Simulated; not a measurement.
# Residual resistivity of an alloy: Os(0001) with 2 layers of random Os-Re, 2x2

Aim: the residual resistivity of a random alloy, from Os(0001) with 2 layers of random Os-Re, 2x2 and longer regions.

Program: an electronic-structure code. Level of theory: plane-wave DFT, PBE, PAW files; ballistic transport by layer matching (Landauer), zero bias; PAW set soft_1. Results are calculated unless marked as measured.

### Step 1. The starting structure

The cell holds 48 atoms: 42 Os and 6 Re. Cell: a = 5.468 Å, b = 5.468 Å, c = 25.918 Å, α = 90.0°, β = 90.0°, γ = 120.0°. It derives from Os. Regions: lead, 40 atoms (40 Os); scattering region, 8 atoms (6 Re and 2 Os). The structure is stacked along c, and the current runs across the ab planes.

### Step 2. With 2 alloy layers

In 2 layers a share of 0.75 of the sites is given to Re at random. The layers about the cell's end stay perfect and serve as the lead. Energies from -0.05 to 0.05 eV in steps of 0.05 eV are too few for the program's thermal sum, so it prints no conductance; for a metal the transmission near the Fermi level serves, at a fraction of the cost.

Input file input.yaml:

```yaml
crystal:
  lattice:
    - [5.4682, 0.0, 0.0]
    - [-2.7341, 4.735600113, 0.0]
    - [0.0, 0.0, 25.9182]
  atoms:
    - { symbol: Os, position: [0.1666666667, 0.3333333333, 0.0416666667] }
    - { symbol: Os, position: [0.1666666667, 0.8333333333, 0.0416666667] }
    - { symbol: Os, position: [0.6666666667, 0.3333333333, 0.0416666667] }
    - { symbol: Os, position: [0.6666666667, 0.8333333333, 0.0416666667] }
    - { symbol: Os, position: [0.3333333333, 0.1666666667, 0.125] }
    - { symbol: Os, position: [0.3333333333, 0.6666666667, 0.125] }
    - { symbol: Os, position: [0.8333333333, 0.1666666667, 0.125] }
    - { symbol: Os, position: [0.8333333333, 0.6666666667, 0.125] }
    - { symbol: Os, position: [0.1666666667, 0.3333333333, 0.2083333333] }
    - { symbol: Os, position: [0.1666666667, 0.8333333333, 0.2083333333] }
    - { symbol: Os, position: [0.6666666667, 0.3333333333, 0.2083333333] }
    - { symbol: Os, position: [0.6666666667, 0.8333333333, 0.2083333333] }
    - { symbol: Os, position: [0.3333333333, 0.1666666667, 0.2916666667] }
    - { symbol: Os, position: [0.3333333333, 0.6666666667, 0.2916666667] }
    - { symbol: Os, position: [0.8333333333, 0.1666666667, 0.2916666667] }
    - { symbol: Os, position: [0.8333333333, 0.6666666667, 0.2916666667] }
    - { symbol: Os, position: [0.1666666667, 0.3333333333, 0.375] }
    - { symbol: Os, position: [0.1666666667, 0.8333333333, 0.375] }
    - { symbol: Os, position: [0.6666666667, 0.3333333333, 0.375] }
    - { symbol: Os, position: [0.6666666667, 0.8333333333, 0.375] }
    - { symbol: Re, position: [0.3333333333, 0.1666666667, 0.4583333333] }
    - { symbol: Os, position: [0.3333333333, 0.6666666667, 0.4583333333] }
    - { symbol: Re, position: [0.8333333333, 0.1666666667, 0.4583333333] }
    - { symbol: Re, position: [0.8333333333, 0.6666666667, 0.4583333333] }
    - { symbol: Os, position: [0.1666666667, 0.3333333333, 0.5416666667] }
    - { symbol: Re, position: [0.1666666667, 0.8333333333, 0.5416666667] }
    - { symbol: Re, position: [0.6666666667, 0.3333333333, 0.5416666667] }
    - { symbol: Re, position: [0.6666666667, 0.8333333333, 0.5416666667] }
    - { symbol: Os, position: [0.3333333333, 0.1666666667, 0.625] }
    - { symbol: Os, position: [0.3333333333, 0.6666666667, 0.625] }
    - { symbol: Os, position: [0.8333333333, 0.1666666667, 0.625] }
    - { symbol: Os, position: [0.8333333333, 0.6666666667, 0.625] }
    - { symbol: Os, position: [0.1666666667, 0.3333333333, 0.7083333333] }
    - { symbol: Os, position: [0.1666666667, 0.8333333333, 0.7083333333] }
    - { symbol: Os, position: [0.6666666667, 0.3333333333, 0.7083333333] }
    - { symbol: Os, position: [0.6666666667, 0.8333333333, 0.7083333333] }
    - { symbol: Os, position: [0.3333333333, 0.1666666667, 0.7916666667] }
    - { symbol: Os, position: [0.3333333333, 0.6666666667, 0.7916666667] }
    - { symbol: Os, position: [0.8333333333, 0.1666666667, 0.7916666667] }
    - { symbol: Os, position: [0.8333333333, 0.6666666667, 0.7916666667] }
    - { symbol: Os, position: [0.1666666667, 0.3333333333, 0.875] }
    - { symbol: Os, position: [0.1666666667, 0.8333333333, 0.875] }
    - { symbol: Os, position: [0.6666666667, 0.3333333333, 0.875] }
    - { symbol: Os, position: [0.6666666667, 0.8333333333, 0.875] }
    - { symbol: Os, position: [0.3333333333, 0.1666666667, 0.9583333333] }
    - { symbol: Os, position: [0.3333333333, 0.6666666667, 0.9583333333] }
    - { symbol: Os, position: [0.8333333333, 0.1666666667, 0.9583333333] }
    - { symbol: Os, position: [0.8333333333, 0.6666666667, 0.9583333333] }
kpoints:
  mp_grid: { grid: [5, 5, 1] }
hamiltonian:
  xc: pbe
  pseudopotentials: { kind: paw, paw: { folder: soft_1 } }
scf:
  occupations: { method: fermi_dirac, width: 0.1 }
output:
  transmission:
    leads: [[0, 8]]
    kmesh: [10, 10]
    e_range: [-0.05, 0.05]
    de: 0.05
  write_potential: true
  write_density: true
  volumetric_format: npy
```

Command:

```sh
$ dft run input.yaml --threads 4 --pin off --max-ram 15360MiB --backend cpu --events-out ev --progress --plain --runs-dir out
```

Numbers of over 12 decimals in the logs are rounded to 6 here.

Log:

```text
Engine: dft, x86_64-unknown-linux-gnu
Pseudopotentials: kind: paw
Pseudopotential: Os, paw, valence charge 16, recommended cutoff 420 eV (normal), soft_1/Os.paw
Pseudopotential: Re, paw, valence charge 15, recommended cutoff 420 eV (normal), soft_1/Re.paw
Functional definition: PBE
  parameter kappa = 0.804
  parameter beta = 0.066725
  exchange = pbe_x(kappa = kappa, mu = beta*pi^2/3)
  correlation = pbe_c(beta = beta)
Crystal: 48 atoms, lattice volume = 671.157 Å³
Basis set: ecut = 420 eV, 13017 PW (Γ)
Bands: 458, of which v1, the nominal top of the filled ones, is band 381 counted from 1 (380 counted from 0)
Symmetry: 4 space group operations
Space group: C2/m (ITA 12), of the structure as read, at distance tolerance 8.8e-5 Å
k-points: 9 of 25
Non-local potential: Os, projectors of the file, l = 0: 3, l = 1: 2, l = 2: 2, l = 3: 1
Non-local potential: Re, projectors of the file, l = 0: 3, l = 1: 2, l = 2: 2, l = 3: 1
PAW form: soft (Blöchl's): semilocal exchange-correlation on the pseudo side does not see the compensation charge
PAW one-centre angular grid: Os, 590 points (default); XC on 64 Gauss nodes
PAW one-centre angular grid: Re, 590 points (default); XC on 64 Gauss nodes
Initial density: superposition of atomic densities (chi_scale 0.1, normalization cell, long waves of neutral atoms (reshape's long-wave potential 8.02 eV rms, cloud 2.95 Å wide))
Initial wavefunctions: pseudopotential atomic-orbital guess
Functional: x = pbe(κ = 0.804, μ = 0.219515), c = pbe(β = 0.066725)
SCF iter   1: F=—  HF=-543449.093317 eV  |F-HF|=—  |Δ(HF+E_count)|=         —  Δρ=9.30e-2  dr2=7.36e2  ethr=3.10e-3  ⟨swp⟩=5.2  Hψ=13222  notcnv=0  defer=20
preconditioner: auto → Kerker (q_TF=auto, 2.787 Å⁻¹)  [metal: Δε(μ)=0.031 eV  Ē_g=6.270 eV  σ=0.100 eV  W_gap=0.08  n_scr=268 (ndim 8)  ℏωp=27.9 eV  f_vac=0.000  D(μ)=29.07/eV (n_scr^D=268)]
SCF iter   2: F=—  HF=-543433.971132 eV  |F-HF|=—  |Δ(HF+E_count)|=    1.51e1  Δρ=5.33e-2  dr2=3.37e2  ethr=3.10e-3  ⟨swp⟩=2.9  Hψ=7254  notcnv=0  defer=73
SCF iter   3: F=—  HF=-543425.282513 eV  |F-HF|=—  |Δ(HF+E_count)|=    8.69e0  Δρ=1.01e-2  dr2=2.08e1  ethr=3.10e-3  ⟨swp⟩=2.9  Hψ=7377  notcnv=0  defer=73
SCF iter   4: F=—  HF=-543424.774077 eV  |F-HF|=—  |Δ(HF+E_count)|=   5.08e-1  Δρ=2.73e-3  dr2=4.59e-1  ethr=2.73e-3  ⟨swp⟩=1.9  Hψ=4530  notcnv=0  defer=61
SCF iter   5: F=—  HF=-543424.764462 eV  |F-HF|=—  |Δ(HF+E_count)|=   9.62e-3  Δρ=7.92e-4  dr2=1.45e-1  ethr=6.02e-5  ⟨swp⟩=1.0  Hψ=4301  notcnv=0  defer=65
SCF iter   6: F=—  HF=-543424.762723 eV  |F-HF|=—  |Δ(HF+E_count)|=   1.74e-3  Δρ=2.21e-4  dr2=8.20e-3  ethr=1.91e-5  ⟨swp⟩=1.0  Hψ=4057  notcnv=0  defer=65
SCF iter   7: F=—  HF=-543424.762548 eV  |F-HF|=—  |Δ(HF+E_count)|=   1.75e-4  Δρ=4.72e-5  dr2=7.51e-4  ethr=1.08e-6  ⟨swp⟩=1.0  Hψ=4057  notcnv=0  defer=65
SCF iter   8: F=—  HF=-543424.762567 eV  |F-HF|=—  |Δ(HF+E_count)|=   1.90e-5  Δρ=1.29e-5  dr2=1.47e-5  ethr=9.86e-8  ⟨swp⟩=1.0  Hψ=4057  notcnv=0  defer=65
SCF iter   9: F=—  HF=-543424.763533 eV  |F-HF|=—  |Δ(HF+E_count)|=   9.65e-4  Δρ=3.79e-6  dr2=2.59e-6  ethr=1.93e-9  ⟨swp⟩=2.0  Hψ=4523  notcnv=0  defer=65
SCF iter  10: F=-543424.763533 eV  HF=-543424.763533 eV  |F-HF|=3.61e-8  |Δ(HF+E_count)|=   3.74e-8  Δρ=7.74e-7  dr2=3.81e-8  ethr=1.31e-11  ⟨swp⟩=8.0  Hψ=10575  notcnv=0
SCF 1 converged in 10 iterations: F = -543424.763533 eV  dr2 = 3.81e-8
  greatest PAW one-centre occupation: 1.000 electrons in one spin orbital (limit 2), on the Os atom at site 24 (counted from 0), in its partial waves of l = 0
transmission: 152 of 1488 steps passed
transmission: 299 of 1488 steps passed
[...]
transmission: 1488 of 1488 steps passed
SCF converged after 10 iterations
Free energy (F): -543424.763533 eV
Harris-Foulkes:  -543424.763533 eV  (|F-HF|=3.61e-8)
Internal energy: -543423.637764 eV  (E = F + TS)
E sigma→0 (E₀):  -543424.200649 eV
Entropy (-TS):   -1.125768 eV (-23.454 meV/atom)
Fermi energy:    25.969378 eV
--- Per-component energies (eV) ---
  E_band       = -3031.144823
  E_kinetic    = 23840.700893
  E_local      = -43026.412795  (includes V_loc(G=0)·N_el)
  E_nonlocal   = 8714.300857
  E_hartree    = 15473.659157
  E_xc         = -11981.367993
  E_vxc        = -12108.645292  (∫ρ·V_xc dr)
  E_paw        = -432209.527154  (= ΣΔE_a)
  E_vpaw       = -11398.417235  (= ΣTr[D̂ρ^β])
  E_aug_tail   = 0.018719  (compensation charges beyond the density's cutoff)
  E_ewald      = -104235.009450
  E_smearing   = -1.125768  (= −TS)
  E_closure    = -0.000000  (closes the sum)
  Σ components = -543424.763533   (vs F -543424.763533, Δ=0.00e0)
--- Band table (eV; the first three rows and the last of 9) ---
  k-point 0: bands = [... 377 lower, 26.5498, 26.5590, 26.7813, 26.7837, 26.8025, 26.8156, 26.8463, 26.8612, ... 73 higher]
  k-point 1: bands = [... 377 lower, 26.0480, 26.1513, 26.2689, 26.3066, 26.3256, 26.3494, 26.3658, 26.3776, ... 73 higher]
  k-point 2: bands = [... 377 lower, 25.7228, 25.7421, 25.7602, 25.7909, 25.7964, 25.9045, 25.9270, 25.9848, ... 73 higher]
  k-point 8: bands = [... 377 lower, 25.7738, 25.7745, 25.9133, 25.9503, 26.0208, 26.0325, 26.1390, 26.1398, ... 73 higher]
--- Transmission ---
  basis      : 223 plane waves across, 48 finite elements along
  points     : 31, standing for a mesh of 10 x 10
  energies   : 3 from -0.050000 to 0.050000 eV about the Fermi level, 0.050000 eV apart; the leads are filled to 0.000000 eV, and channels, transmission and decay are at 0.000000 eV
  crystal 0  : Os8, at the sites [0, 8], period 4.3197 Å, over 21.60 Å; its Hamiltonian steps by up to 37.7 meV: too much for a lead, lay more layers or, if its atoms are ordered, name the step of that order
    offset         : up to 0.0000 Å between an atom of the period and one for which it stands
    channels       : 4.550000e0 a spin
    conductance    : none, the energies end too early or step too widely for 300 K: set another output.transmission.e_range or a lower de, or, where they end at an eighth of basis.ecutwfc, a higher one
  junction   : crystal 0 to crystal 0, 0.70 to 22.30 Å
    transmission   : 3.762739e0 a spin
    conductance    : none, the energies end too early or step too widely for 300 K: set another output.transmission.e_range or a lower de, or, where they end at an eighth of basis.ecutwfc, a higher one
```

Elapsed: 3.3 min, on 4 threads of AMD EPYC 7R13 (Zen 3), shared host; peak memory 6 GiB; 11 min of CPU time.

Reading the cycles: dr2 is the Hartree energy of the density residual (eV), the measure of convergence; HF is the Harris–Foulkes estimate of the energy, which meets the free energy F at convergence.

Numbers from this step:

```yaml
free_energy: -543424.7635 eV
energy_at_zero_smearing: -543424.2006 eV
fermi_energy: 25.97 eV
cell_area: 25.90 Å²
transmission_per_spin_nearest_the_fermi_level: 3.763
open_channels_per_spin_nearest_the_fermi_level: 4.55
step_of_the_lead_s_potential: 37.7 meV
```

Per spin. Transmission, zone mean against energy, zero at the Fermi level:

| energy (eV) | transmission, zone mean |
| --- | --- |
| -0.0500 | 3.75 |
| 0.0000 | 3.76 |
| 0.0500 | 3.77 |

Per spin. Table of open channels, zone mean, lead by energy, zero at the Fermi level:

| energy (eV) | open channels, zone mean, lead |
| --- | --- |
| -0.0500 | 4.5 |
| 0.0000 | 4.55 |
| 0.0500 | 4.55 |

Transmission over k1 and k2. At 0.0000 eV from the Fermi level.

Ten even steps from '0' (1.4) to '9' (10.3):
```
0233320000
0333333000
0333333300
0333553330
3233595332
0033355333
0003333333
0000333333
0000023332
3000030000
```
Columns: k1 (b1) from -0.5 to 0.4; rows upwards: k2 (b2) from -0.5 to 0.4.

Open channels over k1 and k2. At 0.0000 eV from the Fermi level.

Ten even steps from '_' (2.0) to '@' (11.0):
```
::----------::..__..
..------------..____
..--------------....
::------++++------::
==------++@@++------
::::------++++------
......--------------
..____..------------
::..__..::----------
==::....::==::....::
```
Columns: k1 (b1) from -0.5 to 0.4; rows upwards: k2 (b2) from -0.5 to 0.4.

Over the solved energies the transmission per spin lies between 3.75 and 3.77, out of 4.53 channels of the lead on average (up to 4.55). The log calls the step of a lead's potential too much.

### Step 3. With 6 alloy layers

In 6 layers a share of 0.75 of the sites is given to Re at random. A fresh draw is used; the growth of the resistance with length is what counts.

System of this step: Os(0001) with 6 layers of random Os-Re, 2x2. The cell holds 64 atoms: 46 Os and 18 Re. Cell: a = 5.468 Å, b = 5.468 Å, c = 34.558 Å, α = 90.0°, β = 90.0°, γ = 120.0°. It derives from Os. Regions: lead, 40 atoms (40 Os); scattering region, 24 atoms (6 Os and 18 Re). The structure is stacked along c, and the current runs across the ab planes.

Input file input.yaml:

```yaml
crystal:
  lattice:
    - [5.4682, 0.0, 0.0]
    - [-2.7341, 4.735600113, 0.0]
    - [0.0, 0.0, 34.5576]
  atoms:
    - { symbol: Os, position: [0.1666666667, 0.3333333333, 0.03125] }
    - { symbol: Os, position: [0.1666666667, 0.8333333333, 0.03125] }
    - { symbol: Os, position: [0.6666666667, 0.3333333333, 0.03125] }
    - { symbol: Os, position: [0.6666666667, 0.8333333333, 0.03125] }
    - { symbol: Os, position: [0.3333333333, 0.1666666667, 0.09375] }
    - { symbol: Os, position: [0.3333333333, 0.6666666667, 0.09375] }
    - { symbol: Os, position: [0.8333333333, 0.1666666667, 0.09375] }
    - { symbol: Os, position: [0.8333333333, 0.6666666667, 0.09375] }
    - { symbol: Os, position: [0.1666666667, 0.3333333333, 0.15625] }
    - { symbol: Os, position: [0.1666666667, 0.8333333333, 0.15625] }
    - { symbol: Os, position: [0.6666666667, 0.3333333333, 0.15625] }
    - { symbol: Os, position: [0.6666666667, 0.8333333333, 0.15625] }
    - { symbol: Os, position: [0.3333333333, 0.1666666667, 0.21875] }
    - { symbol: Os, position: [0.3333333333, 0.6666666667, 0.21875] }
    - { symbol: Os, position: [0.8333333333, 0.1666666667, 0.21875] }
    - { symbol: Os, position: [0.8333333333, 0.6666666667, 0.21875] }
    - { symbol: Os, position: [0.1666666667, 0.3333333333, 0.28125] }
    - { symbol: Os, position: [0.1666666667, 0.8333333333, 0.28125] }
    - { symbol: Os, position: [0.6666666667, 0.3333333333, 0.28125] }
    - { symbol: Os, position: [0.6666666667, 0.8333333333, 0.28125] }
    - { symbol: Os, position: [0.3333333333, 0.1666666667, 0.34375] }
    - { symbol: Re, position: [0.3333333333, 0.6666666667, 0.34375] }
    - { symbol: Re, position: [0.8333333333, 0.1666666667, 0.34375] }
    - { symbol: Os, position: [0.8333333333, 0.6666666667, 0.34375] }
    - { symbol: Re, position: [0.1666666667, 0.3333333333, 0.40625] }
    - { symbol: Os, position: [0.1666666667, 0.8333333333, 0.40625] }
    - { symbol: Re, position: [0.6666666667, 0.3333333333, 0.40625] }
    - { symbol: Re, position: [0.6666666667, 0.8333333333, 0.40625] }
    - { symbol: Re, position: [0.3333333333, 0.1666666667, 0.46875] }
    - { symbol: Re, position: [0.3333333333, 0.6666666667, 0.46875] }
    - { symbol: Os, position: [0.8333333333, 0.1666666667, 0.46875] }
    - { symbol: Re, position: [0.8333333333, 0.6666666667, 0.46875] }
    - { symbol: Re, position: [0.1666666667, 0.3333333333, 0.53125] }
    - { symbol: Re, position: [0.1666666667, 0.8333333333, 0.53125] }
    - { symbol: Re, position: [0.6666666667, 0.3333333333, 0.53125] }
    - { symbol: Re, position: [0.6666666667, 0.8333333333, 0.53125] }
    - { symbol: Re, position: [0.3333333333, 0.1666666667, 0.59375] }
    - { symbol: Os, position: [0.3333333333, 0.6666666667, 0.59375] }
    - { symbol: Re, position: [0.8333333333, 0.1666666667, 0.59375] }
    - { symbol: Os, position: [0.8333333333, 0.6666666667, 0.59375] }
    - { symbol: Re, position: [0.1666666667, 0.3333333333, 0.65625] }
    - { symbol: Re, position: [0.1666666667, 0.8333333333, 0.65625] }
    - { symbol: Re, position: [0.6666666667, 0.3333333333, 0.65625] }
    - { symbol: Re, position: [0.6666666667, 0.8333333333, 0.65625] }
    - { symbol: Os, position: [0.3333333333, 0.1666666667, 0.71875] }
    - { symbol: Os, position: [0.3333333333, 0.6666666667, 0.71875] }
    - { symbol: Os, position: [0.8333333333, 0.1666666667, 0.71875] }
    - { symbol: Os, position: [0.8333333333, 0.6666666667, 0.71875] }
    - { symbol: Os, position: [0.1666666667, 0.3333333333, 0.78125] }
    - { symbol: Os, position: [0.1666666667, 0.8333333333, 0.78125] }
    - { symbol: Os, position: [0.6666666667, 0.3333333333, 0.78125] }
    - { symbol: Os, position: [0.6666666667, 0.8333333333, 0.78125] }
    - { symbol: Os, position: [0.3333333333, 0.1666666667, 0.84375] }
    - { symbol: Os, position: [0.3333333333, 0.6666666667, 0.84375] }
    - { symbol: Os, position: [0.8333333333, 0.1666666667, 0.84375] }
    - { symbol: Os, position: [0.8333333333, 0.6666666667, 0.84375] }
    - { symbol: Os, position: [0.1666666667, 0.3333333333, 0.90625] }
    - { symbol: Os, position: [0.1666666667, 0.8333333333, 0.90625] }
    - { symbol: Os, position: [0.6666666667, 0.3333333333, 0.90625] }
    - { symbol: Os, position: [0.6666666667, 0.8333333333, 0.90625] }
    - { symbol: Os, position: [0.3333333333, 0.1666666667, 0.96875] }
    - { symbol: Os, position: [0.3333333333, 0.6666666667, 0.96875] }
    - { symbol: Os, position: [0.8333333333, 0.1666666667, 0.96875] }
    - { symbol: Os, position: [0.8333333333, 0.6666666667, 0.96875] }
kpoints:
  mp_grid: { grid: [5, 5, 1] }
hamiltonian:
  xc: pbe
  pseudopotentials: { kind: paw, paw: { folder: soft_1 } }
scf:
  occupations: { method: fermi_dirac, width: 0.1 }
output:
  transmission:
    leads: [[0, 8]]
    kmesh: [10, 10]
    e_range: [-0.05, 0.05]
    de: 0.05
  write_potential: true
  write_density: true
  volumetric_format: npy
```

Log:

```text
[...]
Crystal: 64 atoms, lattice volume = 894.876 Å³
Basis set: ecut = 420 eV, 17377 PW (Γ)
Bands: 604, of which v1, the nominal top of the filled ones, is band 503 counted from 1 (502 counted from 0)
Symmetry: 1 space group operations
[...]
k-points: 13 of 25 (time reversal used)
[...]
SCF iter   1: F=—  HF=-719433.474644 eV  |F-HF|=—  |Δ(HF+E_count)|=         —  Δρ=9.44e-2  dr2=2.38e3  ethr=3.10e-3  ⟨swp⟩=5.0  Hψ=25014  notcnv=0  defer=18
[...]
SCF iter  11: F=-719400.427858 eV  HF=-719400.427858 eV  |F-HF|=4.89e-9  |Δ(HF+E_count)|=   1.75e-9  Δρ=1.50e-7  dr2=4.60e-9  ethr=9.94e-12  ⟨swp⟩=8.0  Hψ=13206  notcnv=0
SCF 1 converged in 11 iterations: F = -719400.427858 eV  dr2 = 4.60e-9
[...]
transmission: 334 of 3328 steps passed
transmission: 666 of 3328 steps passed
[...]
transmission: 3328 of 3328 steps passed
SCF converged after 11 iterations
Free energy (F): -719400.427858 eV
[...]
Internal energy: -719399.036384 eV  (E = F + TS)
E sigma→0 (E₀):  -719399.732121 eV
Entropy (-TS):   -1.391474 eV (-21.742 meV/atom)
Fermi energy:    25.877140 eV
[...]
--- Band table (eV; the first three rows and the last of 13) ---
  k-point 0: bands = [... 499 lower, 26.3577, 26.3690, 26.4787, 26.4945, 26.5321, 26.5448, 26.9851, 27.0304, ... 97 higher]
  k-point 1: bands = [... 499 lower, 25.9340, 26.0228, 26.0570, 26.1548, 26.3289, 26.3385, 26.3685, 26.3944, ... 97 higher]
  k-point 2: bands = [... 499 lower, 25.5760, 25.6057, 25.6299, 25.6384, 25.6977, 25.7155, 25.7999, 25.9138, ... 97 higher]
  k-point 12: bands = [... 499 lower, 25.6814, 25.6939, 25.7016, 25.7605, 25.8967, 25.9900, 26.0279, 26.0380, ... 97 higher]
--- Transmission ---
  basis      : 223 plane waves across, 64 finite elements along
  points     : 52, standing for a mesh of 10 x 10
[...]
channels       : 4.550000e0 a spin
[...]
junction   : crystal 0 to crystal 0, 0.70 to 30.94 Å
    transmission   : 3.113975e0 a spin
[...]
```

Elapsed: 11 min, on 4 threads; peak memory 10 GiB.

Numbers from this step:

```
free energy                                   : -719400.4279 eV
energy at zero smearing                       : -719399.7321 eV
Fermi energy                                  : 25.88 eV
transmission per spin nearest the Fermi level : 3.114
step of the lead's potential                  : 38.5 meV
```

Per spin. The transmission, zone mean by energy, zero at the Fermi level:

| energy (eV) | transmission, zone mean |
| --- | --- |
| -0.0500 | 3.03 |
| 0.0000 | 3.11 |
| 0.0500 | 3.15 |

Over the solved energies the transmission per spin lies between 3.03 and 3.15, out of 4.53 channels of the lead on average (up to 4.55). The log calls the step of a lead's potential too much.

(Continued in part 2 of 2.)

[Logs are printed without paths, hosts, clocks, repeated set-up lines and the standing remarks that a program may print on its own settings, such as how far it seeks lower states.]

[Hosts, paths, dates, database ids (printed as entryN), source tags and the programs' standing remarks are cut or masked in the printed files.]
